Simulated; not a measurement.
## How the conductance of ZrB2/MoSe2/Hf changes with thickness

Aim: the conductance of ZrB2/MoSe2/Hf junctions as the barrier thickens. The lower electrode is ZrB2 AlB2(0001), the upper one Hf hcp(0001); the barrier is MoSe2 3R layers (two layers in the relaxed core). In the first transport cell, after relaxation, the nearest pair of electrode and barrier is B–Se at 3.25 Å, at a slant, too long for a bond, at the lower face and Hf–Se at 2.73 Å, along the normal, at the upper one. A gap without bonds adds to the barrier. All share a net of side 3.18 Å, which strains the lower electrode by +0.0 %, the upper one by -0.6 % and the barrier by -3.6 %, against typed lattice constants near PBE's. The first steps treat the bulk electrodes alone.

Program: an electronic-structure code. Level of theory: PBE+D3(BJ) DFT, plane waves, PAW files, in the first sound run; inputs show where later runs differ. Results are calculated unless marked as measured.

## 1. The starting structure

It takes space group P6/mmm (No. 191, hexagonal). The conventional cell has a = 3.180 Å, b = 3.180 Å, c = 3.550 Å, α = 90.00°, β = 90.00°, γ = 120.00°. Nearest to Zr lie 12 B at 2.55 Å. Nearest to B lie 3 B at 1.84 Å and 6 Zr at 2.55 Å. Farther neighbours are not listed.

## 2. Layer spacing of the electrode, 3 atoms, electrode ZrB2 AlB2(0001)

The electrode is held to the junction's net and relaxed along the normal; its spacing is used for the ideal lead layers.

The input, input.yaml:

```yaml
crystal:
  lattice:
    - [3.18, 0.0, 0.0]
    - [-1.59, 2.753960784, 0.0]
    - [0.0, 0.0, 3.55]
  atoms:
    - { symbol: Zr, position: [0.0, 0.0, 0.0] }
    - { symbol: B, position: [0.3333333333, 0.6666666667, 0.5] }
    - { symbol: B, position: [0.6666666667, 0.3333333333, 0.5] }
kpoints:
  mp_grid: { grid: [12, 12, 9] }
scf:
  occupations: { method: fermi_dirac, width: 0.1 }
  max_iter: 150
hamiltonian:
  xc: pbe
  dispersion: d3bj
relax:
  f_tol: 0.01
  max_steps: 40
  cell: { fix: [a, b, angles] }
```

Command:

```console
$ dft run input.yaml --threads 4 --pin off --max-ram 10240MiB --backend cpu --events-out ev --progress --plain --runs-dir out
```

Numbers of over 12 decimals in the logs are rounded to 6 here.

The program printed:

```text
Engine: dft, aarch64-unknown-linux-gnu
Pseudopotentials: kind: paw
Pseudopotential: Zr, paw, valence charge 12, recommended cutoff 420 eV (normal), Zr.paw
Pseudopotential: B, paw, valence charge 3, recommended cutoff 420 eV (normal), B.paw
Functional definition: PBE
  parameter kappa = 0.804
  parameter beta = 0.066725
  exchange = pbe_x(kappa = kappa, mu = beta*pi^2/3)
  correlation = pbe_c(beta = beta)
Crystal: 3 atoms, lattice volume = 31.089 Å³
Basis set: ecut = 420 eV, 575 PW (Γ), exchange–correlation on 48×48×48 points (8 copies of the dense FFT grid, shifted against one another)
Bands: 13, of which v1, the nominal top of the filled ones, is band 9 counted from 1 (8 counted from 0)
Symmetry: 24 space group operations
Space group: P6/mmm (ITA 191), of the structure as read, at distance tolerance 3.1e-5 Å
k-points: 95 of 1296
Non-local potential: Zr, projectors of the file, l = 0: 3, l = 1: 2, l = 2: 2, l = 3: 2
Non-local potential: B, projectors of the file, l = 0: 2, l = 1: 2, l = 2: 1
PAW form: soft (Blöchl's): semilocal exchange-correlation on the pseudo side does not see the compensation charge
PAW one-centre angular grid: Zr, 590 points (default); XC on 64 Gauss nodes
PAW one-centre angular grid: B, 110 points (default); XC on 64 Gauss nodes
Initial density: superposition of atomic densities (neutral atoms: chi_scale 0, normalization atom), corrected by the library's trained network
Initial wavefunctions: pseudopotential atomic-orbital guess
Functional: x = pbe(κ = 0.804, μ = 0.219515), c = pbe(β = 0.066725)
SCF iter   1: F=—  HF=-4499.883792 eV  |F-HF|=—  |Δ(HF+E_count)|=         —  Δρ=1.50e-3  dr2=5.46e-4  ethr=1.77e-3  ⟨swp⟩=4.8  Hψ=5998  notcnv=0
preconditioner: auto → none  [metal: Δε(μ)=0.144 eV  Ē_g=8.770 eV  σ=0.100 eV  W_gap=0.34  n_scr=8 (ndim 8)  ℏωp=21.1 eV  f_vac=0.000  D(μ)=0.23/eV (n_scr^D=0)  sad-step TF]
SCF iter   2: F=—  HF=-4499.883772 eV  |F-HF|=—  |Δ(HF+E_count)|=   1.99e-5  Δρ=8.94e-4  dr2=2.85e-4  ethr=3.03e-6  ⟨swp⟩=2.1  Hψ=2708  notcnv=0
SCF iter   3: F=—  HF=-4499.883767 eV  |F-HF|=—  |Δ(HF+E_count)|=   5.58e-6  Δρ=3.63e-4  dr2=3.68e-5  ethr=1.58e-6  ⟨swp⟩=2.0  Hψ=1718  notcnv=0
SCF iter   4: F=—  HF=-4499.883770 eV  |F-HF|=—  |Δ(HF+E_count)|=   3.34e-6  Δρ=1.15e-4  dr2=2.47e-6  ethr=2.04e-7  ⟨swp⟩=2.9  Hψ=2104  notcnv=0
SCF iter   5: F=—  HF=-4499.883770 eV  |F-HF|=—  |Δ(HF+E_count)|=   4.58e-7  Δρ=6.86e-5  dr2=1.04e-6  ethr=1.37e-8  ⟨swp⟩=2.0  Hψ=2109  notcnv=0
SCF iter   6: F=—  HF=-4499.883769 eV  |F-HF|=—  |Δ(HF+E_count)|=   3.74e-7  Δρ=2.47e-5  dr2=1.31e-7  ethr=5.77e-9  ⟨swp⟩=2.7  Hψ=2090  notcnv=0
SCF iter   7: F=-4499.883769 eV  HF=-4499.883769 eV  |F-HF|=7.87e-9  |Δ(HF+E_count)|=   4.80e-8  Δρ=7.18e-6  dr2=1.03e-8  ethr=5.56e-10  ⟨swp⟩=4.0  Hψ=3566  notcnv=0
SCF 1 converged in 7 iterations: F = -4499.883769 eV  dr2 = 1.03e-8
  greatest PAW one-centre occupation: 0.996 electrons in one spin orbital (limit 2), on the Zr atom at site 0 (counted from 0), in its partial waves of l = 0
relax step   1: F+E_penalty+E_count = -4499.88376934 eV  Δ(F+E_penalty+E_count) = +0.000e0 eV  max|allowed force component| = 2.961e-16 eV/Å  Δτ_max = 0.0000 Å  P = -7.925 GPa  Ω = 31.089 Å³  fix = [a, b, alpha, beta, gamma]  reactions: a -8.187, b -8.187 GPa  (7 SCF iters, dr2 threshold 1.00e-7 eV, accepted)
Crystal: 3 atoms, lattice volume = 30.053 Å³
Initial density: handed on by an earlier stage of this run
Initial wavefunctions: those handed on with the density
iter 1 solved again at ethr=2.60e-5 eV; its pass at ethr=3.10e-3 eV (dr2=4.68e-3 eV) is discarded
SCF iter   1: F=—  HF=-4499.886986 eV  |F-HF|=—  |Δ(HF+E_count)|=         —  Δρ=3.27e-3  dr2=4.83e-3  ethr=2.60e-5  ⟨swp⟩=1.2  Hψ=8816  notcnv=0
preconditioner: auto → none  [metal: Δε(μ)=0.205 eV  Ē_g=17.056 eV  σ=0.100 eV  W_gap=0.43  n_scr=8 (ndim 8)  ℏωp=27.1 eV  f_vac=0.000  D(μ)=0.25/eV (n_scr^D=0)]
SCF iter   2: F=—  HF=-4499.885653 eV  |F-HF|=—  |Δ(HF+E_count)|=   1.33e-3  Δρ=1.40e-3  dr2=6.98e-4  ethr=2.60e-5  ⟨swp⟩=2.0  Hψ=1710  notcnv=0
SCF iter   3: F=—  HF=-4499.885471 eV  |F-HF|=—  |Δ(HF+E_count)|=   1.82e-4  Δρ=6.19e-4  dr2=6.33e-5  ethr=3.88e-6  ⟨swp⟩=2.0  Hψ=1721  notcnv=0
SCF iter   4: F=—  HF=-4499.885463 eV  |F-HF|=—  |Δ(HF+E_count)|=   7.69e-6  Δρ=2.09e-4  dr2=5.49e-6  ethr=3.52e-7  ⟨swp⟩=1.9  Hψ=1440  notcnv=0
SCF iter   5: F=-4499.885463 eV  HF=-4499.885463 eV  |F-HF|=1.77e-8  |Δ(HF+E_count)|=   2.33e-7  Δρ=2.66e-5  dr2=7.18e-8  ethr=1.67e-9  ⟨swp⟩=3.0  Hψ=4775  notcnv=0
SCF 2 converged in 5 iterations: F = -4499.885463 eV  dr2 = 7.18e-8
relax step   2: F+E_penalty+E_count = -4499.88546336 eV  Δ(F+E_penalty+E_count) = -1.694e-3 eV  max|allowed force component| = 2.220e-16 eV/Å  Δτ_max = 0.0000 Å  P = -0.275 GPa  Ω = 30.053 Å³  energy of the carried Pulay correction = +1.323e-3 eV  fix = [a, b, alpha, beta, gamma]  reactions: a -4.254, b -4.254 GPa  (5 SCF iters, dr2 threshold 3.00e-7 eV, accepted)
Crystal: 3 atoms, lattice volume = 30.581 Å³
iter 1 solved again at ethr=7.70e-6 eV; its pass at ethr=3.10e-3 eV (dr2=1.39e-3 eV) is discarded
SCF iter   1: F=—  HF=-4499.897232 eV  |F-HF|=—  |Δ(HF+E_count)|=         —  Δρ=1.71e-3  dr2=1.46e-3  ethr=7.70e-6  ⟨swp⟩=1.6  Hψ=8537  notcnv=0
preconditioner: auto → none  [metal: Δε(μ)=0.160 eV  Ē_g=8.892 eV  σ=0.100 eV  W_gap=0.38  n_scr=8 (ndim 8)  ℏωp=21.2 eV  f_vac=0.000  D(μ)=0.23/eV (n_scr^D=0)]
SCF iter   2: F=—  HF=-4499.896843 eV  |F-HF|=—  |Δ(HF+E_count)|=   3.89e-4  Δρ=7.63e-4  dr2=2.46e-4  ethr=7.70e-6  ⟨swp⟩=2.0  Hψ=1711  notcnv=0
SCF iter   3: F=—  HF=-4499.896782 eV  |F-HF|=—  |Δ(HF+E_count)|=   6.04e-5  Δρ=3.20e-4  dr2=1.79e-5  ethr=1.36e-6  ⟨swp⟩=2.0  Hψ=1711  notcnv=0
SCF iter   4: F=—  HF=-4499.896780 eV  |F-HF|=—  |Δ(HF+E_count)|=   1.97e-6  Δρ=9.86e-5  dr2=1.15e-6  ethr=9.92e-8  ⟨swp⟩=2.1  Hψ=1495  notcnv=0
SCF iter   5: F=-4499.896780 eV  HF=-4499.896780 eV  |F-HF|=4.09e-9  |Δ(HF+E_count)|=   1.22e-7  Δρ=1.00e-5  dr2=9.33e-9  ethr=1.67e-9  ⟨swp⟩=4.0  Hψ=4163  notcnv=0
SCF 3 converged in 5 iterations: F = -4499.896780 eV  dr2 = 9.33e-9
relax step   3: F+E_penalty+E_count = -4499.89678035 eV  Δ(F+E_penalty+E_count) = -1.132e-2 eV  max|allowed force component| = 6.353e-16 eV/Å  Δτ_max = 0.0000 Å  P = -4.370 GPa  Ω = 30.581 Å³  energy of the carried Pulay correction = +6.444e-4 eV  fix = [a, b, alpha, beta, gamma]  reactions: a -6.408, b -6.408 GPa  (5 SCF iters, dr2 threshold 3.00e-7 eV, accepted)
[...]
relax step   4: F+E_penalty+E_count = -4499.89682394 eV  Δ(F+E_penalty+E_count) = -4.359e-5 eV  max|allowed force component| = 3.886e-16 eV/Å  Δτ_max = 0.0000 Å  P = -4.227 GPa  Ω = 30.561 Å³  energy of the carried Pulay correction = +6.694e-4 eV  fix = [a, b, alpha, beta, gamma]  reactions: a -6.334, b -6.334 GPa  (3 SCF iters, dr2 threshold 2.18e-7 eV, accepted)
[...]
relax step   5: F+E_penalty+E_count = -4499.89623218 eV  Δ(F+E_penalty+E_count) = +5.918e-4 eV  max|allowed force component| = 3.886e-16 eV/Å  Δτ_max = 0.0000 Å  P = -4.249 GPa  Ω = 30.561 Å³  fix = [a, b, alpha, beta, gamma]  reactions: a -6.346, b -6.346 GPa  stress off target by 5.39e-2 GPa on what of the cell is left free  SCF on the basis re-selected at this cell (its energy is not comparable with the rows above)  (5 SCF iters)
[...]
relax step   6: F+E_penalty+E_count = -4499.89623760 eV  Δ(F+E_penalty+E_count) = -5.416e-6 eV  max|allowed force component| = 4.626e-16 eV/Å  Δτ_max = 0.0000 Å  P = -4.221 GPa  Ω = 30.558 Å³  energy of the carried Pulay correction = +4.793e-6 eV  fix = [a, b, alpha, beta, gamma]  reactions: a -6.332, b -6.332 GPa  (3 SCF iters, dr2 threshold 7.27e-9 eV, accepted)
iter 1 solved again at ethr=6.43e-8 eV; its pass at ethr=3.10e-3 eV (dr2=1.16e-5 eV) is discarded
SCF iter   1: F=—  HF=-4499.896231 eV  |F-HF|=—  |Δ(HF+E_count)|=         —  Δρ=2.52e-6  dr2=9.41e-10  ethr=6.43e-8  ⟨swp⟩=3.1  Hψ=9536  notcnv=0
eigensolver tolerance schedule: the retry pair's looser diagonalisation over-reported the residual by 12304.75 of it (diagonalisation noise at 0.34 of the residual, at the tolerance the schedule requests for it); recorded, not acted on — ethr = c·dr2/N_el stays at c = 1.0e-1
SCF iter   2: F=—  HF=-4499.896235 eV  |F-HF|=—  |Δ(HF+E_count)|=   4.44e-6  Δρ=1.15e-6  dr2=1.64e-10  ethr=5.23e-12  ⟨swp⟩=3.1  Hψ=2697  notcnv=0
SCF iter   3: F=—  HF=-4499.896235 eV  |F-HF|=—  |Δ(HF+E_count)|=  1.00e-11  Δρ=3.77e-7  dr2=4.21e-11  ethr=1.00e-12  ⟨swp⟩=5.7  Hψ=5205  notcnv=0
SCF iter   4: F=-4499.896235 eV  HF=-4499.896235 eV  |F-HF|=5.46e-12  |Δ(HF+E_count)|=  8.19e-12  Δρ=1.51e-7  dr2=7.27e-12  ethr=1.00e-12  ⟨swp⟩=5.2  Hψ=4698  notcnv=0
SCF 7 converged in 4 iterations: F = -4499.896235 eV  dr2 = 7.27e-12
relax step   7: F+E_penalty+E_count = -4499.89623541 eV  Δ(F+E_penalty+E_count) = +2.187e-6 eV  max|allowed force component| = 4.441e-16 eV/Å  Δτ_max = 0.0000 Å  P = -4.221 GPa  Ω = 30.558 Å³  fix = [a, b, alpha, beta, gamma]  reactions: a -6.332, b -6.332 GPa  stress off target by 3.77e-5 GPa on what of the cell is left free  SCF on the basis re-selected at this cell (its energy is not comparable with the rows above)  (4 SCF iters)
basis re-selected at this cell: Δ(F+E_penalty+E_count) = +2.187e-6 eV, ΔP = -0.000 GPa vs the last step (what re-selecting the basis moved, of the pressure what is left beyond the Pulay correction that the steps carried, after the strain that the cell walked since its last selection, with what the two solves' SCF thresholds leave and, on support functions, any second-order correction that the steps lacked; it is no m [...]
SCF converged after 4 iterations
Free energy (F): -4499.896235 eV
Harris-Foulkes:  -4499.896235 eV  (|F-HF|=5.46e-12)
Internal energy: -4499.888044 eV  (E = F + TS)
E sigma→0 (E₀):  -4499.892140 eV
Entropy (-TS):   -0.008191 eV (-2.730 meV/atom)
Fermi energy:    15.927246 eV
--- Per-component energies (eV) ---
  E_band       = -23.268677
  E_kinetic    = 435.676329
  E_local      = -553.164955  (includes V_loc(G=0)·N_el)
  E_nonlocal   = 100.546680
  E_hartree    = 175.275227
  E_xc         = -229.122455
  E_vxc        = -271.575119  (∫ρ·V_xc dr)
  E_paw        = -3110.911523  (= ΣΔE_a)
  E_vpaw       = -85.302109  (= ΣTr[D̂ρ^β])
  E_aug_tail   = 0.000018  (compensation charges beyond the density's cutoff)
  E_ewald      = -1317.010333
  E_disp       = -1.177033  (pairwise vdW)
  E_smearing   = -0.008191  (= −TS)
  E_closure    = 0.000000  (closes the sum)
  Σ components = -4499.896235   (vs F -4499.896235, Δ=0.00e0)
--- Forces (eV/Å), atoms counted from 1 ---
  atom   1  Zr     0.00000000     0.00000000     0.00000000
  atom   2  B      0.00000000    -0.00000000    -0.00000000
  atom   3  B      0.00000000     0.00000000     0.00000000
  max |Σ_I F_I| component: 3.70e-17 eV/Å
--- Stress (GPa, compression-positive) ---
       -6.332155       0.000000       0.000000
       -0.000000      -6.332155      -0.000000
        0.000000      -0.000000      -0.000038
  P = ⅓ Tr σ = -4.2214 GPa (-42.214 kbar)
--- Relaxed structure (5 steps of the walk, 5 accepted, 2 SCFs on fresh bases) ---
  F+E_penalty+E_count = -4499.89623541 eV   max|allowed force component| = 4.441e-16 eV/Å   (the final SCF, on the basis selected at the relaxed cell)
  cell:  # Å, volume = 30.5577 Å³
    - [3.180000, 0, 0]
    - [-1.590000, 2.753961, 0]
    - [0, 0, 3.489279]
  atoms:
    - { symbol: Zr, position: [0, 0, 0] }
    - { symbol: B, position: [0.333333, 0.666667, 0.500000] }
    - { symbol: B, position: [0.666667, 0.333333, 0.500000] }
```

It took 4.2 s on 4 threads of Arm Neoverse V1, shared host; peak memory 0.36 GiB; 14 s of CPU time.

Relaxation path:

```tsv
step	energy less that of the first step (eV)	largest force component (eV/Å)	pressure (GPa)	volume (Å³)
1	0.0000	0.0000	-7.93	31.09
2	-0.0017	0.0000	-0.28	30.05
3	-0.0130	0.0000	-4.37	30.58
4	-0.0131	0.0000	-4.23	30.56
5*	-0.0125	0.0000	-4.25	30.56
6	-0.0125	0.0000	-4.22	30.56
7*	-0.0125	0.0000	-4.22	30.56
```

Relaxation steps marked * repeat the geometry before them on a plane-wave basis chosen anew for their cell, so energy and pressure can jump there.

Forces are held to the 24 operations that the run works with; a distortion that breaks them can't arise in this run.

```tsv
conventional cell, symmetrised	before	after	change
a (Å)	3.180	3.180	-0.0 %
b (Å)	3.180	3.180	-0.0 %
c (Å)	3.550	3.489	-1.7 %
volume (Å³/atom)	10.36	10.19	-1.7 %
```

The relaxed structure:

```xyz
3
Lattice="3.1800 0.0000 0.0000 -1.5900 2.7540 0.0000 0.0000 0.0000 3.4893" Properties=species:S:1:pos:R:3 pbc="T T T"
Zr    0.0000    0.0000    0.0000
B     0.0000    1.8360    1.7446
B     1.5900    0.9180    1.7446
```

Numbers from this step:

```yaml
free_energy: -4499.8962 eV
fermi_energy: 15.93 eV
pressure: -4.221 GPa
```

## 3. Layer spacing of the electrode, 2 atoms, electrode Hf hcp(0001)

System of this step: Hf. It takes space group P6_3/mmc (No. 194, hexagonal). Conventional cell: a = 3.180 Å, b = 3.180 Å, c = 5.072 Å, α = 90.00°, β = 90.00°, γ = 120.00°. Hf has 12 Hf at 3.13 to 3.18 Å nearest.

The electrode is held to the junction's net and relaxed along the normal; its spacing is used for the ideal lead layers.

input.yaml, the sections that differ from step 2:

```yaml
crystal:
  lattice:
    - [3.18, 0.0, 0.0]
    - [-1.59, 2.753960784, 0.0]
    - [0.0, 0.0, 5.07209375]
  atoms:
    - { symbol: Hf, position: [0.0, 0.0, 0.0] }
    - { symbol: Hf, position: [0.3333333333, 0.6666666667, 0.5] }
kpoints:
  mp_grid: { grid: [12, 12, 6] }
# scf, hamiltonian, relax: as in step 2
```

The program printed:

```text
[...]
Crystal: 2 atoms, lattice volume = 44.419 Å³
Basis set: ecut = 420 eV, 857 PW (Γ), exchange–correlation on 48×48×72 points (8 copies of the dense FFT grid, shifted against one another)
Bands: 32, of which v1, the nominal top of the filled ones, is band 26 counted from 1 (25 counted from 0)
Symmetry: 24 space group operations
[...]
k-points: 76 of 864
[...]
SCF iter   1: F=—  HF=-31443.653795 eV  |F-HF|=—  |Δ(HF+E_count)|=         —  Δρ=2.89e-3  dr2=1.77e-3  ethr=1.77e-3  ⟨swp⟩=4.3  Hψ=7973  notcnv=0
[...]
SCF iter   6: F=-31443.654306 eV  HF=-31443.654306 eV  |F-HF|=5.46e-9  |Δ(HF+E_count)|=   4.85e-7  Δρ=1.25e-5  dr2=3.38e-8  ethr=1.92e-10  ⟨swp⟩=5.3  Hψ=10383  notcnv=0
SCF 1 converged in 6 iterations: F = -31443.654306 eV  dr2 = 3.38e-8
[...]
relax step   1: F+E_penalty+E_count = -31443.65430561 eV  Δ(F+E_penalty+E_count) = +0.000e0 eV  max|allowed force component| = 1.573e-16 eV/Å  Δτ_max = 0.0000 Å  P = -1.748 GPa  Ω = 44.419 Å³  fix = [a, b, alpha, beta, gamma]  reactions: a -1.470, b -1.470 GPa  (6 SCF iters, dr2 threshold 1.00e-7 eV, accepted)
Crystal: 2 atoms, lattice volume = 43.475 Å³
[...]
SCF iter   6: F=-31443.655525 eV  HF=-31443.655525 eV  |F-HF|=2.25e-8  |Δ(HF+E_count)|=   3.07e-8  Δρ=4.96e-6  dr2=9.66e-9  ethr=1.83e-10  ⟨swp⟩=4.0  Hψ=8686  notcnv=0
SCF 2 converged in 6 iterations: F = -31443.655525 eV  dr2 = 9.66e-9
relax step   2: F+E_penalty+E_count = -31443.65552506 eV  Δ(F+E_penalty+E_count) = -1.219e-3 eV  max|allowed force component| = 2.313e-16 eV/Å  Δτ_max = 0.0000 Å  P = +0.686 GPa  Ω = 43.475 Å³  energy of the carried Pulay correction = +2.703e-4 eV  fix = [a, b, alpha, beta, gamma]  reactions: a -0.003, b -0.003 GPa  (6 SCF iters, dr2 threshold 2.00e-7 eV, accepted)
Crystal: 2 atoms, lattice volume = 43.921 Å³
[...]
SCF iter   5: F=-31443.658160 eV  HF=-31443.658160 eV  |F-HF|=1.77e-8  |Δ(HF+E_count)|=   2.61e-7  Δρ=7.08e-6  dr2=2.14e-8  ethr=3.85e-10  ⟨swp⟩=4.3  Hψ=8922  notcnv=0
SCF 3 converged in 5 iterations: F = -31443.658160 eV  dr2 = 2.14e-8
relax step   3: F+E_penalty+E_count = -31443.65815970 eV  Δ(F+E_penalty+E_count) = -2.635e-3 eV  max|allowed force component| = 1.665e-16 eV/Å  Δτ_max = 0.0000 Å  P = -0.499 GPa  Ω = 43.921 Å³  energy of the carried Pulay correction = +1.419e-4 eV  fix = [a, b, alpha, beta, gamma]  reactions: a -0.718, b -0.718 GPa  (5 SCF iters, dr2 threshold 2.00e-7 eV, accepted)
[...]
relax step   4: F+E_penalty+E_count = -31443.65816588 eV  Δ(F+E_penalty+E_count) = -6.181e-6 eV  max|allowed force component| = 2.868e-16 eV/Å  Δτ_max = 0.0000 Å  P = -0.466 GPa  Ω = 43.908 Å³  energy of the carried Pulay correction = +1.455e-4 eV  fix = [a, b, alpha, beta, gamma]  reactions: a -0.698, b -0.698 GPa  (4 SCF iters, dr2 threshold 9.24e-9 eV, accepted)
[...]
SCF iter   6: F=-31443.658022 eV  HF=-31443.658022 eV  |F-HF|=1.46e-11  |Δ(HF+E_count)|=  7.28e-12  Δρ=3.85e-8  dr2=5.38e-13  ethr=1.00e-12  ⟨swp⟩=5.8  Hψ=11582  notcnv=0
SCF 5 converged in 6 iterations: F = -31443.658022 eV  dr2 = 5.38e-13
relax step   5: F+E_penalty+E_count = -31443.65802233 eV  Δ(F+E_penalty+E_count) = +1.435e-4 eV  max|allowed force component| = 3.978e-16 eV/Å  Δτ_max = 0.0000 Å  P = -0.467 GPa  Ω = 43.908 Å³  fix = [a, b, alpha, beta, gamma]  reactions: a -0.698, b -0.698 GPa  stress off target by 4.05e-3 GPa on what of the cell is left free  SCF on the basis re-selected at this cell (its energy is not comparable with the rows above)  (6 SCF iters)
[...]
SCF converged after 6 iterations
Free energy (F): -31443.658022 eV
[...]
Internal energy: -31443.601637 eV  (E = F + TS)
E sigma→0 (E₀):  -31443.629829 eV
Entropy (-TS):   -0.056386 eV (-28.193 meV/atom)
Fermi energy:    20.310025 eV
[...]
--- Stress (GPa, compression-positive) ---
       -0.698219       0.000000       0.000000
        0.000000      -0.698219       0.000000
        0.000000       0.000000      -0.004047
  P = ⅓ Tr σ = -0.4668 GPa (-4.668 kbar)
--- Relaxed structure (4 steps of the walk, 4 accepted, 1 SCFs on fresh bases) ---
[...]
cell:  # Å, volume = 43.9083 Å³
    - [3.180000, 0, 0]
    - [-1.590000, 2.753961, 0]
    - [0, 0, 5.013738]
  atoms:
    - { symbol: Hf, position: [9.251858539620026e-18, -5.0885221963063406e-17, 0] }
    - { symbol: Hf, position: [0.333333, 0.666667, 0.500000] }
```

Wall time 6.8 s (4 threads); peak memory 0.4 GiB; 25 s of CPU time.

Relaxation path:

```tsv
step	energy less that of the first step (eV)	largest force component (eV/Å)	pressure (GPa)	volume (Å³)
1	0.0000	0.0000	-1.75	44.42
2	-0.0012	0.0000	0.69	43.47
3	-0.0039	0.0000	-0.50	43.92
4	-0.0039	0.0000	-0.47	43.91
5*	-0.0037	0.0000	-0.47	43.91
```

Relaxation steps marked * repeat the geometry before them on a plane-wave basis chosen anew for their cell, so energy and pressure can jump there.

The run keeps the 24 symmetry operations that it works with, so distortions that break them were not tested.

```tsv
conventional cell, symmetrised	before	after	change
a (Å)	3.180	3.180	-0.0 %
b (Å)	3.180	3.180	-0.0 %
c (Å)	5.072	5.014	-1.2 %
volume (Å³/atom)	22.21	21.95	-1.2 %
```

Final coordinates:

```xyz
2
Lattice="3.1800 0.0000 0.0000 -1.5900 2.7540 0.0000 0.0000 0.0000 5.0137" Properties=species:S:1:pos:R:3 pbc="T T T"
Hf    0.0000    0.0000    0.0000
Hf    0.0000    1.8360    2.5069
```

This step gave:

```
free energy  : -31443.6580 eV
Fermi energy : 20.31 eV
pressure     : -0.4668 GPa
```

The cell shrank by 1.2 % in volume.

[end of part 1 of 6]

[Logs are printed without paths, hosts, clocks, repeated set-up lines and the standing remarks that a program may print on its own settings, such as how far it seeks lower states.]

[Hosts, paths, dates, database ids (printed as entryN), source tags and the programs' standing remarks are cut or masked in the printed files.]
